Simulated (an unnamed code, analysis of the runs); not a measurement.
# Scatterers in a linear Pt chain, part 4 of 6

Aim: how strongly do single defects scatter electrons in this chain?

unnamed code; DFT LDA, plane waves, PAW; relaxation of a chain's period (the session's first sound run).

So far, transmission at the energy nearest the Fermi level, one spin: step 5 (the open system, k-mesh 1×1×5) 2.72.

**7. Transmission, k-mesh 1×1×5**

This step: DFT LDA, plane waves, PAW; transmission of a junction in a chain (unnamed code).

System of this step: linear Pt chain, one atom moved sideways, not relaxed. The cell holds 13 atoms: 13 Pt. Its edges and angles: a = 7.500 Å, b = 7.500 Å, c = 29.938 Å, α = 90.0°, β = 90.0°, γ = 90.0°. Regions: held atoms, 8 atoms (8 Pt); free atoms, 5 atoms (5 Pt). Vacuum lies along a and b. The structure's axis is c.

The transmission is computed for this geometry in the same way.

input.yaml

```yaml
crystal:
  lattice:
    - [7.5, 0.0, 0.0]
    - [0.0, 7.5, 0.0]
    - [0.0, 0.0, 29.9381043202]
  atoms:
    - { symbol: Pt, position: [0.5, 0.5, 0.0] }
    - { symbol: Pt, position: [0.5, 0.5, 0.076923077] }
    - { symbol: Pt, position: [0.5, 0.5, 0.153846154] }
    - { symbol: Pt, position: [0.5, 0.5, 0.230769231] }
    - { symbol: Pt, position: [0.5, 0.5, 0.307692308] }
    - { symbol: Pt, position: [0.5, 0.5, 0.384615385] }
    - { symbol: Pt, position: [0.553333333, 0.5, 0.461538462] }
    - { symbol: Pt, position: [0.5, 0.5, 0.538461538] }
    - { symbol: Pt, position: [0.5, 0.5, 0.615384615] }
    - { symbol: Pt, position: [0.5, 0.5, 0.692307692] }
    - { symbol: Pt, position: [0.5, 0.5, 0.769230769] }
    - { symbol: Pt, position: [0.5, 0.5, 0.846153846] }
    - { symbol: Pt, position: [0.5, 0.5, 0.923076923] }
kpoints:
  mp_grid: { grid: [1, 1, 5] }
scf:
  occupations: { method: fermi_dirac, width: 0.05 }
hamiltonian:
  xc: lda
output:
  transmission:
    e_range: [-2, 2]
    de: 0.035
    kmesh: [1, 1]
    reduced_basis: true
    leads: [[12, 0]]
  dos: { projected: true, e_range: [-4, 3] }
  write_potential: true
  write_density: true
  volumetric_format: npy
```

Launch:

```bash
dft run input.yaml --threads 4 --pin off --max-ram 8192MiB --backend cpu --events-out ev --progress --plain --runs-dir out
```

Numbers of over 12 decimals in the logs are rounded to 6 here.

What it wrote:

```text
[...]
Crystal: 13 atoms, lattice volume = 1684.018 Å³
Basis set: ecut = 420 eV, 32925 PW (Γ)
Bands: 141, of which v1, the nominal top of the filled ones, is band 117 counted from 1 (116 counted from 0)
Symmetry: 4 space group operations
[...]
k-points: 3 of 5
[...]
SCF iter   1: F=—  HF=-159141.316446 eV  |F-HF|=—  |Δ(HF+E_count)|=         —  Δρ=7.64e-3  dr2=9.26e-1  ethr=1.77e-3  ⟨swp⟩=6.0  Hψ=1495  notcnv=0  defer=13
[...]
SCF iter   8: F=-159141.328906 eV  HF=-159141.328907 eV  |F-HF|=4.13e-8  |Δ(HF+E_count)|=   2.83e-7  Δρ=1.68e-6  dr2=8.22e-8  ethr=4.27e-11  ⟨swp⟩=28.0  Hψ=1372  notcnv=0
SCF 1 converged in 8 iterations: F = -159141.328906 eV  dr2 = 8.22e-8
[...]
transmission: 37 of 222 steps passed
transmission: 74 of 222 steps passed
[...]
transmission: 222 of 222 steps passed
SCF converged after 8 iterations
Free energy (F): -159141.328906 eV
[...]
Internal energy: -159141.197683 eV  (E = F + TS)
E sigma→0 (E₀):  -159141.263295 eV
Entropy (-TS):   -0.131224 eV (-10.094 meV/atom)
Fermi energy:    -3.008278 eV
[...]
--- Band table (eV) ---
  k-point 0: bands = [... 113 lower, -3.4985, -3.1966, -3.1737, -2.9154, -2.8401, -2.7797, -2.6930, -2.6703, ... 20 higher]
  k-point 1: bands = [... 113 lower, -3.4617, -3.3634, -3.1356, -3.0265, -2.9026, -2.8636, -2.7044, -2.6680, ... 20 higher]
  k-point 2: bands = [... 113 lower, -3.3634, -3.3250, -3.2868, -3.0885, -3.0882, -2.8918, -2.7807, -2.6380, ... 20 higher]
--- Transmission ---
  basis      : 497 plane waves across, 37 finite elements along
  points     : 1, standing for a mesh of 1 x 1
[...]
filled         : 5.5 meV under the level at which it is neutral
    channels       : 4.000000e0 a spin
[...]
junction   : crystal 0 to crystal 0, -0.45 to 27.18 Å
    transmission   : 3.852387e0 a spin
[...]
conductance    : 5.3006e14 S/m² at 300 K (5.3001e14 on every other energy)
[...]
resistance     : 7.1656e-5 Ω µm² beyond half of each lead's own
```

Elapsed: 26 s, on 4 threads of Intel Xeon 6975P-C (Granite Rapids), shared host; peak memory 3.1 GiB; 96 s of CPU time.

This step gave:

| Property | Result |
| --- | --- |
| energy at zero smearing | -159141.2633 eV |
| transmission at the energy nearest the Fermi level, one spin | 3.852 |
| step of the lead's Hamiltonian | 4.1 meV |
| conductance of the junction | 3.848 G₀ |

Transmission, one spin against energy, zero at the Fermi level:

energy (eV), transmission, one spin and a bar from the least value:
```
   -2.000       2.98 ############
   -1.790       3.79 #################
   -1.615       4.88 ########################
   -1.405       5.85 #############################
   -1.230       5.97 ##############################
   -1.195       5.96 ##############################
   -0.985       5.86 #############################
   -0.810       5.81 #############################
   -0.600       5.33 ##########################
   -0.390       3.70 ################
   -0.215       3.85 #################
   -0.110       3.87 #################
   -0.005       3.85 #################
    0.205       3.71 ################
    0.415       2.31 ########
    0.590       2.36 ########
    0.800       2.25 ########
    1.010       1.68 ####
    1.185       0.96 
    1.395       0.97 
    1.605       0.98 
    1.815       0.98
```

Open channels of the lead, one spin against energy, zero at the Fermi level:

```
energy (eV)  open channels of the lead, one spin
      -2.00                                    3
      -1.90                                    4
      -1.79                                    4
      -1.69                                    6
      -1.58                                    6
      -1.48                                    6
      -1.37                                    6
      -1.23                                    6
      -1.12                                    6
      -1.02                                    6
      -0.92                                    6
      -0.81                                    6
      -0.70                                    6
      -0.60                                    6
      -0.49                                    6
      -0.39                                    4
      -0.28                                    4
      -0.18                                    4
      -0.07                                    4
      -0.01                                    4
       0.07                                    4
       0.17                                    4
       0.28                                    4
       0.38                                    4
       0.48                                    3
       0.59                                    3
       0.69                                    3
       0.80                                    3
       0.91                                    3
       1.01                                    3
       1.11                                    1
       1.22                                    1
       1.36                                    1
       1.47                                    1
       1.57                                    1
       1.68                                    1
       1.78                                    1
       1.89                                    1
       1.99                                    1
```

Projected DOS an atom over height of the atomic layer and energy from the Fermi level. Layers: Pt Pt Pt Pt Pt Pt Pt Pt Pt Pt Pt Pt Pt (hydrogen named only where alone); broadened by a Gaussian of 0.15 eV, since few k-points sample the long cell.

Values in states/eV, 22 rows by 13 columns, each cell a mean:
```
0.11 0.13 0.12 0.11 0.11 0.13 0.13 0.13 0.11 0.11 0.12 0.13 0.11
0.66 0.57 0.59 0.56 0.43 0.43 0.47 0.43 0.43 0.56 0.59 0.57 0.66
1.16 1.09 1.12 1.05 0.89 0.82 0.81 0.82 0.89 1.05 1.12 1.09 1.16
0.88 0.96 1.12 1.20 1.17 1.11 1.06 1.11 1.17 1.20 1.12 0.96 0.88
1.38 1.36 1.34 1.40 1.42 1.38 1.36 1.38 1.42 1.40 1.34 1.36 1.38
1.43 1.38 1.21 1.32 1.51 1.54 1.53 1.54 1.51 1.32 1.21 1.38 1.43
1.35 1.33 1.24 1.20 1.37 1.58 1.64 1.58 1.37 1.20 1.24 1.33 1.35
2.64 2.79 2.87 2.45 2.32 2.66 2.82 2.66 2.32 2.45 2.87 2.79 2.64
3.85 3.81 4.01 3.86 3.81 3.93 3.58 3.93 3.81 3.86 4.01 3.81 3.85
3.36 3.19 3.34 3.39 3.24 3.64 3.60 3.64 3.24 3.39 3.34 3.19 3.36
3.23 3.21 3.15 3.35 2.99 3.47 3.96 3.47 2.99 3.35 3.15 3.21 3.23
3.71 3.73 3.72 3.58 3.68 4.04 4.35 4.04 3.68 3.58 3.72 3.73 3.71
4.49 4.61 4.38 4.54 5.05 4.16 3.66 4.16 5.05 4.54 4.38 4.61 4.49
3.00 3.01 3.04 3.22 3.16 2.38 2.13 2.38 3.16 3.22 3.04 3.01 3.00
1.24 1.26 1.25 1.25 1.16 1.06 1.18 1.06 1.16 1.25 1.25 1.26 1.24
0.70 0.70 0.70 0.69 0.69 0.72 0.95 0.72 0.69 0.69 0.70 0.70 0.70
0.64 0.65 0.63 0.66 0.63 0.69 0.89 0.69 0.63 0.66 0.63 0.65 0.64
0.67 0.73 0.63 0.76 0.61 0.79 0.92 0.79 0.61 0.76 0.63 0.73 0.67
0.76 0.73 0.76 0.77 0.69 0.85 1.01 0.85 0.69 0.77 0.76 0.73 0.76
0.86 0.67 0.91 0.79 0.70 0.95 1.12 0.95 0.70 0.79 0.91 0.67 0.86
0.80 0.89 0.98 0.70 0.80 1.09 1.13 1.09 0.80 0.70 0.98 0.89 0.80
0.63 1.28 1.07 0.47 0.95 1.26 1.15 1.26 0.95 0.47 1.07 1.28 0.63
```
Columns: height of the atomic layer (Å) from 1.2e-9 to 27.6; rows upwards: energy from the Fermi level (eV) from -3.98 to 1.47.

The conductance is 3.85 G₀, with 4 channels a spin open in the lead. The lead's Hamiltonian steps by 4.1 meV, which the program lets pass, though it counts in the error estimate.

**8. Conductance and thermopower from T(E)**

This step: Landauer integrals over the computed T(E), interpolated linearly between its energies (analysis of the runs above).

Numbers from this step:

```yaml
conductance_at_300_k_interpolated_from_t_e: 3.848 G₀
thermopower_at_300_k: 0.5431 μV/K
lorenz_number_over_l0: 0.9967
```

T(E) held rigid; rough near sharp steps of T(E). Conductance at 300 K against shift of the leads' level:

```
shift of the leads' level (eV)  conductance at 300 K (G₀)
                          -1.6                       4.95
                          -1.4                       5.80
                          -1.2                       5.96
                          -1.0                       5.87
                          -0.8                       5.79
                          -0.6                       5.24
                          -0.4                       3.66
                          -0.2                       3.85
                           0.0                       3.85
                           0.2                       3.70
                           0.4                       2.70
                           0.6                       2.36
                           0.8                       2.24
                           1.0                       1.60
                           1.2                      0.957
                           1.4                      0.970
                           1.6                      0.975
```

T(E) held rigid; rough near sharp steps of T(E). Table of thermopower at 300 K by shift of the leads' level:

```
shift of the leads' level (eV)  thermopower at 300 K (μV/K)
                         -1.65                        -7.85
                         -1.55                        -6.56
                         -1.45                        -4.99
                         -1.40                        -3.12
                         -1.30                       -0.918
                         -1.20                       0.0573
                         -1.10                        0.561
                         -1.05                        0.701
                         -0.95                        0.605
                         -0.85                        0.397
                         -0.75                         1.55
                         -0.65                         5.68
                         -0.60                         10.0
                         -0.50                         20.2
                         -0.40                        -1.50
                         -0.30                        -1.63
                         -0.20                       -0.476
                         -0.15                       -0.177
                         -0.05                        0.290
                          0.05                        0.863
                          0.15                         2.03
                          0.20                         3.25
                          0.30                         9.99
                          0.40                         19.4
                          0.50                         2.01
                          0.60                        0.915
                          0.65                         1.34
                          0.75                         2.48
                          0.85                         5.09
                          0.95                         17.8
                          1.05                         38.9
                          1.10                         14.9
                          1.20                       -0.210
                          1.30                       -0.461
                          1.40                       -0.292
                          1.45                       -0.239
                          1.55                       -0.169
                          1.65                       -0.126
```

The two levels move by half the bias each and T(E) is held rigid. Table of current from the zero-bias T(E) by bias:

```
bias (V)  current from the zero-bias T(E) (μA)
   0.000                                     0
   0.100                                  29.8
   0.200                                  59.6
   0.300                                  89.2
   0.400                                   119
   0.500                                   148
   0.600                                   176
   0.700                                   203
   0.800                                   229
   0.900                                   253
   1.000                                   277
   1.100                                   304
   1.200                                   333
   1.300                                   363
   1.400                                   393
   1.500                                   424
   1.600                                   456
   1.700                                   487
   1.800                                   517
   1.900                                   548
   2.000                                   577
```

The thermopower is 0.543 μV/K. The Lorenz ratio is 1.00, where the Wiedemann-Franz law gives 1. Moving the level by up to 0.1 eV either way gives 0.062 to 1.3 μV/K.

**9. Relaxation of the scattering region, k-mesh 1×1×2**

This step: DFT LDA, plane waves, PAW; relaxation of a junction in a chain, ends held (unnamed code).

System of this step: linear Pt chain, one Pt replaced by In. The cell holds 13 atoms: 12 Pt and 1 In. Its edges and angles: a = 7.500 Å, b = 7.500 Å, c = 30.046 Å, α = 90.0°, β = 90.0°, γ = 90.0°. Regions: held atoms, 7 atoms (7 Pt); free atoms, 6 atoms (5 Pt and 1 In). Vacuum lies along a and b. The structure's axis is c.

6 atoms at the defect are free to relax, while 7 stay where the perfect chain has them, so that the ends still repeat as a lead.

input.yaml

```yaml
crystal:
  lattice:
    - [7.5, 0.0, 0.0]
    - [0.0, 7.5, 0.0]
    - [0.0, 0.0, 30.0461043202]
  atoms:
    - { symbol: Pt, position: [0.5, 0.5, 0.0] }
    - { symbol: Pt, position: [0.5, 0.5, 0.076646579] }
    - { symbol: Pt, position: [0.5, 0.5, 0.153293158] }
    - { symbol: Pt, position: [0.5, 0.5, 0.229939736] }
    - { symbol: Pt, position: [0.5, 0.5, 0.306586315] }
    - { symbol: Pt, position: [0.5, 0.5, 0.383232894] }
    - { symbol: In, position: [0.5, 0.5, 0.461676711] }
    - { symbol: Pt, position: [0.5, 0.5, 0.540120527] }
    - { symbol: Pt, position: [0.5, 0.5, 0.616767106] }
    - { symbol: Pt, position: [0.5, 0.5, 0.693413685] }
    - { symbol: Pt, position: [0.5, 0.5, 0.770060264] }
    - { symbol: Pt, position: [0.5, 0.5, 0.846706842] }
    - { symbol: Pt, position: [0.5, 0.5, 0.923353421] }
kpoints:
  mp_grid: { grid: [1, 1, 2] }
scf:
  occupations: { method: fermi_dirac, width: 0.05 }
hamiltonian:
  xc: lda
relax:
  constraints: [{ sites: [0, 1, 2, 3, 10, 11, 12] }]
  f_tol: 0.03
  max_steps: 40
```

What it wrote:

```text
[...]
Crystal: 13 atoms, lattice volume = 1690.093 Å³
Basis set: ecut = 420 eV, 33069 PW (Γ)
Bands: 138, of which v1, the nominal top of the filled ones, is band 115 counted from 1 (114 counted from 0)
Symmetry: 8 space group operations
k-points: 2
[...]
SCF iter   1: F=—  HF=-152355.749485 eV  |F-HF|=—  |Δ(HF+E_count)|=         —  Δρ=9.23e-3  dr2=2.46e0  ethr=1.77e-3  ⟨swp⟩=6.0  Hψ=1045  notcnv=0  defer=2
[...]
SCF iter  11: F=-152355.686056 eV  HF=-152355.686064 eV  |F-HF|=8.03e-6  |Δ(HF+E_count)|=   5.80e-6  Δρ=1.26e-5  dr2=9.04e-6  ethr=9.83e-9  ⟨swp⟩=4.0  Hψ=768  notcnv=0
SCF 1 converged in 11 iterations: F = -152355.686056 eV  dr2 = 9.04e-6
[...]
relax step   1: F+E_penalty+E_count = -152355.68605566 eV  Δ(F+E_penalty+E_count) = +0.000e0 eV  max|allowed force component| = 1.267e0 eV/Å  Δτ_max = 0.0000 Å  (11 SCF iters, dr2 threshold 2.25e-5 eV, accepted)
[...]
SCF iter  10: F=-152355.829825 eV  HF=-152355.829853 eV  |F-HF|=2.82e-5  |Δ(HF+E_count)|=   6.63e-6  Δρ=2.39e-5  dr2=3.10e-5  ethr=4.37e-8  ⟨swp⟩=2.5  Hψ=802  notcnv=0
SCF 2 converged in 10 iterations: F = -152355.829825 eV  dr2 = 3.10e-5
[...]
relax step   2: F+E_penalty+E_count = -152355.82982481 eV  Δ(F+E_penalty+E_count) = -1.438e-1 eV  max|allowed force component| = 1.009e0 eV/Å  Δτ_max = 0.1727 Å  (10 SCF iters, dr2 threshold 1.00e-4 eV, accepted)
SCF iter   1: F=—  HF=-152355.908190 eV  |F-HF|=—  |Δ(HF+E_count)|=         —  Δρ=3.81e-3  dr2=2.31e-1  ethr=1.58e-3  ⟨swp⟩=4.0  Hψ=541  notcnv=0  defer=20
[...]
SCF iter   7: F=-152355.880403 eV  HF=-152355.880441 eV  |F-HF|=3.83e-5  |Δ(HF+E_count)|=   1.39e-6  Δρ=2.84e-5  dr2=4.25e-5  ethr=2.78e-8  ⟨swp⟩=3.0  Hψ=886  notcnv=0
SCF 3 converged in 7 iterations: F = -152355.880403 eV  dr2 = 4.25e-5
relax step   3: F+E_penalty+E_count = -152355.88040313 eV  Δ(F+E_penalty+E_count) = -5.058e-2 eV  max|allowed force component| = 3.366e-2 eV/Å  Δτ_max = 0.0609 Å  (7 SCF iters, dr2 threshold 6.36e-5 eV, accepted)
[...]
relax step   4: F+E_penalty+E_count = -152355.88043939 eV  Δ(F+E_penalty+E_count) = -3.626e-5 eV  max|allowed force component| = 3.151e-2 eV/Å  Δτ_max = 0.0000 Å  (8 SCF iters, accepted)
SCF iter   1: F=—  HF=-152355.881717 eV  |F-HF|=—  |Δ(HF+E_count)|=         —  Δρ=8.79e-5  dr2=4.97e-4  ethr=5.26e-7  ⟨swp⟩=2.0  Hψ=448  notcnv=0  defer=21
[...]
SCF iter   8: F=-152355.880481 eV  HF=-152355.880481 eV  |F-HF|=5.83e-8  |Δ(HF+E_count)|=   2.04e-9  Δρ=1.16e-6  dr2=6.41e-8  ethr=4.37e-11  ⟨swp⟩=4.0  Hψ=710  notcnv=0
SCF 5 converged in 8 iterations: F = -152355.880481 eV  dr2 = 6.41e-8
relax step   5: F+E_penalty+E_count = -152355.88048123 eV  Δ(F+E_penalty+E_count) = -4.184e-5 eV  max|allowed force component| = 3.652e-3 eV/Å  Δτ_max = 0.0015 Å  (8 SCF iters, accepted)
SCF converged after 8 iterations
Free energy (F): -152355.880481 eV
[...]
Internal energy: -152355.685952 eV  (E = F + TS)
E sigma→0 (E₀):  -152355.783216 eV
Entropy (-TS):   -0.194530 eV (-14.964 meV/atom)
Fermi energy:    -2.895937 eV
[...]
--- Forces (eV/Å), atoms counted from 1 ---
  atom   1  Pt    -0.00000000     0.00000000     0.08977254
  atom   2  Pt     0.00000000     0.00000000     0.17113148
  atom   3  Pt    -0.00000000     0.00000000     0.29012568
  atom   4  Pt    -0.00000000     0.00000000    -1.22183385
  atom   5  Pt    -0.00000000     0.00000000     0.00218533
  atom   6  Pt     0.00000000     0.00000000    -0.00348213
  atom   7  In    -0.00000000     0.00000000     0.00024807
  atom   8  Pt     0.00000000     0.00000000     0.00365171
  atom   9  Pt     0.00000000     0.00000000    -0.00254508
  atom  10  Pt     0.00000000     0.00000000    -0.00057142
  atom  11  Pt     0.00000000     0.00000000     0.89466100
  atom  12  Pt     0.00000000     0.00000000    -0.21231150
  atom  13  Pt    -0.00000000     0.00000000    -0.01102024
  max |Σ_I F_I| component: 1.16e-5 eV/Å
--- Relaxed structure (5 steps of the walk, 5 accepted, 0 SCFs on fresh bases) ---
  F+E_penalty+E_count = -152355.88048123 eV   max|allowed force component| = 3.652e-3 eV/Å
  atoms:
    - { symbol: Pt, position: [0.5, 0.5, 1.1538464147817441e-10] }
    - { symbol: Pt, position: [0.5, 0.5, 0.076647] }
    - { symbol: Pt, position: [0.5, 0.5, 0.153293] }
    - { symbol: Pt, position: [0.5, 0.5, 0.229940] }
    - { symbol: Pt, position: [0.5, 0.5, 0.304792] }
    - { symbol: Pt, position: [0.5, 0.5, 0.381500] }
    - { symbol: In, position: [0.5, 0.5, 0.462639] }
    - { symbol: Pt, position: [0.5, 0.5, 0.543753] }
    - { symbol: Pt, position: [0.5, 0.5, 0.620516] }
    - { symbol: Pt, position: [0.5, 0.5, 0.695360] }
    - { symbol: Pt, position: [0.5, 0.5, 0.770060] }
    - { symbol: Pt, position: [0.5, 0.5, 0.846707] }
    - { symbol: Pt, position: [0.5, 0.5, 0.923353] }
```

Run time: 15 s. Hardware: 4 threads; peak memory 2.3 GiB.

Step by step:

```
step  energy less that of the first step (eV)  largest force component (eV/Å)
   1                                   0.0000                          1.2671
   2                                  -0.1438                          1.0086
   3                                  -0.1943                          0.0337
   4                                  -0.1944                          0.0315
   5                                  -0.1944                          0.0037
```

The atoms that moved most (Å):

```
atom     dx     dy      dz  length
 Pt9  0.000  0.000   0.113   0.113
 Pt8  0.000  0.000   0.109   0.109
Pt10  0.000  0.000   0.058   0.058
 Pt5  0.000  0.000  -0.054   0.054
 Pt6  0.000  0.000  -0.052   0.052
 In7  0.000  0.000   0.029   0.029
```

This step gave:

```yaml
energy_at_zero_smearing: -152355.7832 eV
```

The largest force component on a free atom ends at 0.004 eV/Å, under the limit of 0.03. In ends nearest to Pt at 2.44 Å and Pt at 2.44 Å.

[end of part 4 of 6]

[Logs are printed without paths, hosts, clocks, repeated set-up lines and the standing remarks that a program may print on its own settings, such as how far it seeks lower states.]

[Hosts, paths, dates, database ids (printed as entryN), source tags and the programs' standing remarks are cut or masked in the printed files.]
